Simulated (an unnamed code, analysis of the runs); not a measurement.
# From contact to tunnelling in a linear Cu chain, part 4 of 4

Wanted: the passage from contact to tunnelling in a linear Cu chain.

unnamed code; DFT PBEsol, plane waves, PAW; relaxation of a chain's period (the session's first sound run).

So far, conductance of the junction (G₀): step 4 (the open system, stretch of the bond -0.2 Å, k-mesh 1×1×5) 1.12; step 8 (stretch of the bond 1.8 Å) 0.286; step 10 (stretch of the bond 2.5 Å) 0.0780; step 11 (stretch of the bond 3.3 Å, k-mesh 1×1×4) 0.0145; step 12 (stretch of the bond 4.2 Å, k-mesh 1×1×4) 0.00207.

### Step 13. Comparing the runs

Times are for 4 threads of Arm Neoverse V1, shared host. The runs compared:

```csv
no.,stretch of the bond (Å),conductance at 300 K (G₀),time,memory (GiB)
1,-0.2,1.125,46 s,2.9
2,0.3,1.090,51 s,2.9
3,0.7,0.9325,53 s,3.0
4,1.2,0.6305,52 s,3.0
5,1.8,0.2856,60 s,3.1
6,2.5,0.07799,53 s,3.1
7,3.3,0.01447,56 s,3.2
8,4.2,0.002071,54 s,3.3
```

The runs together. The transmission by energy, zero at the Fermi level:

```csv
energy (eV),-0.2,0.3,1.2,1.8,3.3,4.2
-2.0000,0.929,0.844,0.127,0.0273,4.5e-4,3.8e-5
-1.7550,1.85,0.994,0.164,0.0378,6.8e-4,6.0e-5
-1.5100,2.43,1.46,0.202,0.0482,9.1e-4,8.4e-5
-1.3700,2.52,1.74,0.225,0.0536,0.00103,9.6e-5
-1.2650,1.88,1.93,0.246,0.0575,0.00110,1.0e-4
-0.9850,3.45,2.56,0.339,0.0780,0.00172,1.8e-4
-0.7400,5.64,3.62,0.525,0.155,0.00521,6.4e-4
-0.6700,5.70,4.06,0.614,0.194,0.00686,8.5e-4
-0.5300,3.92,4.90,0.689,0.239,0.00927,0.00119
-0.4950,3.79,3.31,0.706,0.250,0.00980,0.00126
-0.2500,3.87,3.61,0.953,0.348,0.0142,0.00187
-0.1450,3.91,3.79,1.29,0.493,0.0204,0.00260
-0.0050,0.994,0.979,0.613,0.282,0.0144,0.00206
0.2400,0.996,0.985,0.636,0.297,0.0161,0.00241
0.4850,0.998,0.987,0.652,0.312,0.0183,0.00290
0.7650,0.998,0.989,0.676,0.337,0.0222,0.00376
1.0100,0.999,0.991,0.701,0.367,0.0272,0.00492
1.2550,0.999,0.992,0.731,0.405,0.0343,0.00665
1.5000,1.000,0.994,0.763,0.449,0.0442,0.00924
1.7450,1.000,0.995,0.797,0.499,0.0580,0.0131
```

### Step 14. The trend

This step: exponential fit of the tunnelling conductance (analysis of the runs above).

A straight line through the logarithm tests for exponential decay.

Conductance of the junction against stretch of one bond:

```csv
stretch of one bond (Å),conductance of the junction (G₀)
1.800,0.286
2.500,0.0780
3.300,0.0145
4.200,0.00207
```

Least-squares line through the logarithm of the conductance of the junction (ln values against stretch of one bond). The fit:

```csv
slope,intercept,r.m.s. residual,points
-2.062,2.527,0.06019,4
```

By hand, from the two widest gaps: β = ln(0.0145 / 0.00207) / 0.9 Å = 2.16 per Å. With G ∝ exp(−2κd), κ = 1.080 Å⁻¹, and a flat barrier of ħ²κ²/2m = 3.81 eV·Å² × κ² = 4.44 eV would give it.

### Step 15. The same system on other settings

This step: DFT PBEsol, plane waves, PAW; transmission of a junction in a chain; changed: scf.mixing.algorithm = "msr1", scf.mixing.beta = 0.7, scf.mixing.ndim = 8 (unnamed code).

The atoms of the transmission run (1.2 Å) are kept and the input is varied, to see whether the result depends on it.

File input.yaml:

```yaml
crystal:
  lattice:
    - [7.5, 0.0, 0.0]
    - [0.0, 7.5, 0.0]
    - [0.0, 0.0, 28.2635067948]
  atoms:
    - { symbol: Cu, position: [0.5, 0.5, 0.0] }
    - { symbol: Cu, position: [0.5, 0.5, 0.079795202] }
    - { symbol: Cu, position: [0.5, 0.5, 0.159590404] }
    - { symbol: Cu, position: [0.5, 0.5, 0.239385606] }
    - { symbol: Cu, position: [0.5, 0.5, 0.319180808] }
    - { symbol: Cu, position: [0.5, 0.5, 0.39897601] }
    - { symbol: Cu, position: [0.5, 0.5, 0.521228788] }
    - { symbol: Cu, position: [0.5, 0.5, 0.60102399] }
    - { symbol: Cu, position: [0.5, 0.5, 0.680819192] }
    - { symbol: Cu, position: [0.5, 0.5, 0.760614394] }
    - { symbol: Cu, position: [0.5, 0.5, 0.840409596] }
    - { symbol: Cu, position: [0.5, 0.5, 0.920204798] }
kpoints:
  mp_grid: { grid: [1, 1, 5] }
scf:
  occupations: { method: fermi_dirac, width: 0.05 }
  mixing: { algorithm: msr1, beta: 0.7, ndim: 8 }
hamiltonian:
  xc: pbesol
output:
  transmission:
    e_range: [-2, 2]
    de: 0.035
    kmesh: [1, 1]
    reduced_basis: true
    leads: [[11, 0]]
  dos: { projected: true, e_range: [-4, 3] }
  write_potential: true
  write_density: true
  volumetric_format: npy
```

Command:

```bash
dft run input.yaml --threads 4 --pin off --max-ram 8192MiB --backend cpu --events-out ev --progress --plain --runs-dir out
```

Numbers of over 12 decimals in the logs are rounded to 6 here.

Output:

```text
[...]
Crystal: 12 atoms, lattice volume = 1589.822 Å³
Basis set: ecut = 420 eV, 31103 PW (Γ)
Bands: 137, of which v1, the nominal top of the filled ones, is band 114 counted from 1 (113 counted from 0)
Symmetry: 16 space group operations
[...]
k-points: 3 of 5
[...]
SCF iter   1: F=—  HF=-79035.812474 eV  |F-HF|=—  |Δ(HF+E_count)|=         —  Δρ=4.97e-3  dr2=3.19e-1  ethr=1.77e-3  ⟨swp⟩=8.3  Hψ=1843  notcnv=0  defer=7
[...]
SCF iter  15: F=-79035.822167 eV  HF=-79035.822167 eV  |F-HF|=2.34e-7  |Δ(HF+E_count)|=   4.67e-8  Δρ=2.20e-6  dr2=7.14e-8  ethr=4.39e-11  ⟨swp⟩=11.3  Hψ=1422  notcnv=0
SCF 1 converged in 15 iterations: F = -79035.822167 eV  dr2 = 7.14e-8
[...]
transmission: 35 of 210 steps passed
transmission: 70 of 210 steps passed
[...]
transmission: 210 of 210 steps passed
[...]
SCF converged after 15 iterations
Free energy (F): -79035.822167 eV
[...]
Internal energy: -79035.630659 eV  (E = F + TS)
E sigma→0 (E₀):  -79035.726413 eV
Entropy (-TS):   -0.191508 eV (-15.959 meV/atom)
Fermi energy:    -3.348198 eV
[...]
--- Band table (eV) ---
  k-point 0: bands = [... 110 lower, -3.5309, -3.4881, -3.4419, -3.4366, -3.4366, -2.5500, -2.2707, -0.7841, ... 19 higher]
  k-point 1: bands = [... 110 lower, -3.5204, -3.4912, -3.4401, -3.4401, -3.3574, -2.7087, -2.0857, -1.0673, ... 19 higher]
  k-point 2: bands = [... 110 lower, -3.5042, -3.4953, -3.4472, -3.4472, -3.2169, -2.9079, -1.8078, -1.3867, ... 19 higher]
--- Transmission ---
  basis      : 497 plane waves across, 35 finite elements along
  points     : 1, standing for a mesh of 1 x 1
[...]
filled         : 46.2 meV over the level at which it is neutral
    channels       : 1.000000e0 a spin
[...]
junction   : crystal 0 to crystal 0, -0.43 to 25.58 Å
    transmission   : 6.127460e-1 a spin
[...]
conductance    : 8.6852e13 S/m² at 300 K (8.6863e13 on every other energy)
[...]
resistance     : 4.9658e-3 Ω µm² beyond half of each lead's own
```

Run time: 52 s. Hardware: 4 threads of Arm Neoverse V1, shared host; peak memory 3 GiB; 3.2 min of CPU time.

Numbers from this step:

```
energy at zero smearing                                      : -79035.7264 eV
transmission at the energy nearest the Fermi level, one spin : 0.6127
step of the lead's Hamiltonian                               : 1.6 meV
conductance of the lead as this run defines it               : 1.109 G₀
conductance of the junction                                  : 0.6305 G₀
```

Transmission, one spin against energy, zero at the Fermi level:

energy (eV), transmission, one spin and a bar:
```
   -2.000       0.13 
   -1.790       0.16 #
   -1.615       0.19 ##
   -1.405       0.22 ##
   -1.195       0.26 ####
   -0.985       0.34 #####
   -0.810       0.45 ########
   -0.600       0.67 ##############
   -0.390       0.79 #################
   -0.215       1.02 #######################
   -0.145       1.29 ##############################
   -0.005       0.61 #############
    0.205       0.63 #############
    0.415       0.65 #############
    0.590       0.66 ##############
    0.800       0.68 ##############
    1.010       0.70 ###############
    1.185       0.72 ###############
    1.395       0.75 ################
    1.605       0.78 #################
    1.815       0.81 ##################
```

It took 52 s against 52 s for the run it varies, and the conductance is 0.631 G₀ against 0.631 G₀.

The transmission at the energy nearest the Fermi level, one spin, channels at the energy nearest the Fermi level, one spin, step of the lead's Hamiltonian and conductance of the lead as this run defines it stay within 0.2 % plus 0.001 of the run it varies.

### Step 16. A varied input: output.transmission.reduced_basis = false

This step: DFT PBEsol, plane waves, PAW; transmission of a junction in a chain; changed: output.transmission.reduced_basis = false (unnamed code).

The atoms of the transmission run (1.2 Å) are kept and the input is varied, to see whether the result depends on it.

Changes to input.yaml since step 15:

```diff
@@ -22,3 +22,2 @@
   occupations: { method: fermi_dirac, width: 0.05 }
-  mixing: { algorithm: msr1, beta: 0.7, ndim: 8 }
 hamiltonian:
@@ -30,3 +29,3 @@
     kmesh: [1, 1]
-    reduced_basis: true
+    reduced_basis: false
     leads: [[11, 0]]
```

Output:

```text
[...]
Crystal: 12 atoms, lattice volume = 1589.822 Å³
Basis set: ecut = 420 eV, 31103 PW (Γ)
Bands: 137, of which v1, the nominal top of the filled ones, is band 114 counted from 1 (113 counted from 0)
Symmetry: 16 space group operations
[...]
k-points: 3 of 5
[...]
SCF iter   1: F=—  HF=-79035.812474 eV  |F-HF|=—  |Δ(HF+E_count)|=         —  Δρ=4.97e-3  dr2=3.19e-1  ethr=1.77e-3  ⟨swp⟩=8.3  Hψ=1843  notcnv=0  defer=7
[...]
SCF iter  15: F=-79035.822167 eV  HF=-79035.822167 eV  |F-HF|=4.47e-9  |Δ(HF+E_count)|=   1.43e-7  Δρ=2.01e-6  dr2=6.66e-8  ethr=4.39e-11  ⟨swp⟩=11.3  Hψ=1398  notcnv=0
SCF 1 converged in 15 iterations: F = -79035.822167 eV  dr2 = 6.66e-8
[...]
transmission: 7 of 41 steps passed
transmission: 11 of 41 steps passed
[...]
transmission: 41 of 41 steps passed
[...]
SCF converged after 15 iterations
Free energy (F): -79035.822167 eV
[...]
Internal energy: -79035.630660 eV  (E = F + TS)
E sigma→0 (E₀):  -79035.726414 eV
Entropy (-TS):   -0.191506 eV (-15.959 meV/atom)
Fermi energy:    -3.348176 eV
[...]
--- Band table (eV) ---
  k-point 0: bands = [... 110 lower, -3.5308, -3.4881, -3.4419, -3.4366, -3.4366, -2.5499, -2.2707, -0.7841, ... 19 higher]
  k-point 1: bands = [... 110 lower, -3.5204, -3.4912, -3.4401, -3.4401, -3.3574, -2.7087, -2.0857, -1.0673, ... 19 higher]
  k-point 2: bands = [... 110 lower, -3.5042, -3.4953, -3.4472, -3.4472, -3.2169, -2.9078, -1.8078, -1.3867, ... 19 higher]
--- Transmission ---
  basis      : 497 plane waves across, 41 finite elements along
  points     : 1, standing for a mesh of 1 x 1
[...]
filled         : 46.2 meV over the level at which it is neutral
    channels       : 1.000000e0 a spin
[...]
junction   : crystal 0 to crystal 0, -0.43 to 25.58 Å
    transmission   : 6.127517e-1 a spin
    conductance    : 8.6854e13 S/m² at 300 K (8.6865e13 on every other energy)
[...]
resistance     : 4.9653e-3 Ω µm² beyond half of each lead's own
```

It took 5.8 min on 4 threads; peak memory 3.6 GiB.

Numbers from this step:

```
transmission at the energy nearest the Fermi level, one spin : 0.6128
```

The transmission, one spin by energy, zero at the Fermi level:

```csv
energy (eV),"transmission, one spin"
-2.000,0.127
-1.790,0.159
-1.615,0.186
-1.405,0.219
-1.195,0.263
-0.985,0.339
-0.810,0.454
-0.600,0.672
-0.390,0.786
-0.215,1.02
-0.145,1.29
-0.005,0.613
0.205,0.634
0.415,0.648
0.590,0.660
0.800,0.679
1.010,0.701
1.185,0.722
1.395,0.749
1.605,0.777
1.815,0.806
```

It took 5.8 min against 52 s for the run it varies, and the conductance is 0.631 G₀ against 0.631 G₀.

The transmission at the energy nearest the Fermi level, one spin, channels at the energy nearest the Fermi level, one spin, step of the lead's Hamiltonian and conductance of the lead as this run defines it stay within 0.2 % plus 0.001 of the run it varies.

### Step 17. Summary of results

```
conductance, bond stretched by -0.2 Å      : 1.12 G₀
conductance, bond stretched by 0.3 Å       : 1.09 G₀
conductance, bond stretched by 0.7 Å       : 0.932 G₀
conductance, bond stretched by 1.2 Å       : 0.631 G₀
conductance, bond stretched by 1.8 Å       : 0.286 G₀
conductance, bond stretched by 2.5 Å       : 0.0780 G₀
conductance, bond stretched by 3.3 Å       : 0.0145 G₀
conductance, bond stretched by 4.2 Å       : 0.00207 G₀
mean slope of −ln G over the 4 widest gaps : 2.06 per Å, one decade in 1.12 Å
```

In words: The conductance falls from 1.12 G₀ to 0.00207 G₀ as the bond goes from -0.2 to 4.2 Å of stretch. If the last points tunnel through a flat barrier, the slope of 2.06 per Å, fitted over the 4 widest gaps, answers to an apparent barrier of 4.0 eV; this is no work function, since the chain's confinement and orbital character enter. The other bonds were kept at the relaxed length, so the jump to contact of a real chain is absent. Transport is coherent and elastic here: the atoms are frozen, so scattering by vibrations plays no part. One term of the program's error estimate for a conductance, of a junction or of the perfect wire, reaches 40 % in this session. Conductances of a perfect chain off the multiples of half a G0 come from band edges within the thermal window; the square box also splits pairs of bands that an isolated chain keeps degenerate, which moves such edges. The lead's cell of one atom keeps the chain straight and evenly spaced; a zigzag or dimerised form may lie lower.

[Logs are printed without paths, hosts, clocks, repeated set-up lines and the standing remarks that a program may print on its own settings, such as how far it seeks lower states.]

[Hosts, paths, dates, database ids (printed as entryN), source tags and the programs' standing remarks are cut or masked in the printed files.]
